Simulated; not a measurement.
Computed results, one entry a study.

```cif
data_altc
_symmetry_space_group_name_H-M 'P-6m2'
_symmetry_Int_Tables_number 187
_cell_length_a 2.8447
_cell_length_b 2.8447
_cell_length_c 4.1664
_cell_angle_alpha 90.000
_cell_angle_beta 90.000
_cell_angle_gamma 120.000
_cell_volume 29.20
loop_
_atom_site_label
_atom_site_type_symbol
_atom_site_symmetry_multiplicity
_atom_site_Wyckoff_symbol
_atom_site_fract_x
_atom_site_fract_y
_atom_site_fract_z
_atom_site_occupancy
Tc1 Tc 1 a 0.00000 0.00000 0.00000 1
Al1 Al 1 d 0.33333 0.66667 0.50000 1
_calc_subject 'AlTc: relaxing a made-up structure'
_calc_method 'DFT, PBE, plane-wave PAW, files of the set soft_1, scalar-relativistic, no spin, cell and ions relaxed at zero pressure; PAW set dft+soft_1'
_calc_program 'unnamed code'
_calc_settings 'cutoff 500 eV, 9×9×8 k-mesh, Fermi-Dirac occupations, smearing width 0.05 eV, PAW set dft+soft 1'
_calc_cost '1 run, 8.4 s in all on 4 threads of Arm Neoverse V2, shared host (the runs of this entry)'
_calc_space_group_relaxed 'P-6m2'
_calc_conventional_cell 'a = 2.845, b = 2.845, c = 4.166 Å; α = 90.0°, β = 90.0°, γ = 120.0°'
_calc_volume_per_atom '14.60 Å³ (guess 15.96)'
```

```cif
data_altc
_symmetry_space_group_name_H-M 'P6_3/mmc'
_symmetry_Int_Tables_number 194
_cell_length_a 2.8509
_cell_length_b 2.8509
_cell_length_c 8.3021
_cell_angle_alpha 90.000
_cell_angle_beta 90.000
_cell_angle_gamma 120.000
_cell_volume 58.44
loop_
_atom_site_label
_atom_site_type_symbol
_atom_site_symmetry_multiplicity
_atom_site_Wyckoff_symbol
_atom_site_fract_x
_atom_site_fract_y
_atom_site_fract_z
_atom_site_occupancy
Tc1 Tc 2 a 0.00000 0.00000 0.50000 1
Al1 Al 2 c 0.33333 0.66667 0.25000 1
_calc_subject 'A hypothetical structure for AlTc'
_calc_method 'DFT, PBE, plane-wave PAW, files of the set soft_1, scalar-relativistic, no spin, cell and ions relaxed at zero pressure; PAW set dft+soft_1'
_calc_program 'unnamed code'
_calc_settings 'cutoff 500 eV, 9×9×4 k-mesh, Fermi-Dirac occupations, smearing width 0.05 eV, PAW set dft+soft 1'
_calc_cost '1 run, 9.5 s in all on 4 threads of Arm Neoverse V2, shared host (the runs of this entry)'
_calc_space_group_relaxed 'P6_3/mmc'
_calc_conventional_cell 'a = 2.851, b = 2.851, c = 8.302 Å; α = 90.0°, β = 90.0°, γ = 120.0°'
_calc_volume_per_atom '14.61 Å³ (guess 15.89)'
```

[Logs are printed without paths, hosts, clocks, repeated set-up lines and the standing remarks that a program may print on its own settings, such as how far it seeks lower states.]

[Hosts, paths, dates, database ids (printed as entryN), source tags and the programs' standing remarks are cut or masked in the printed files.]
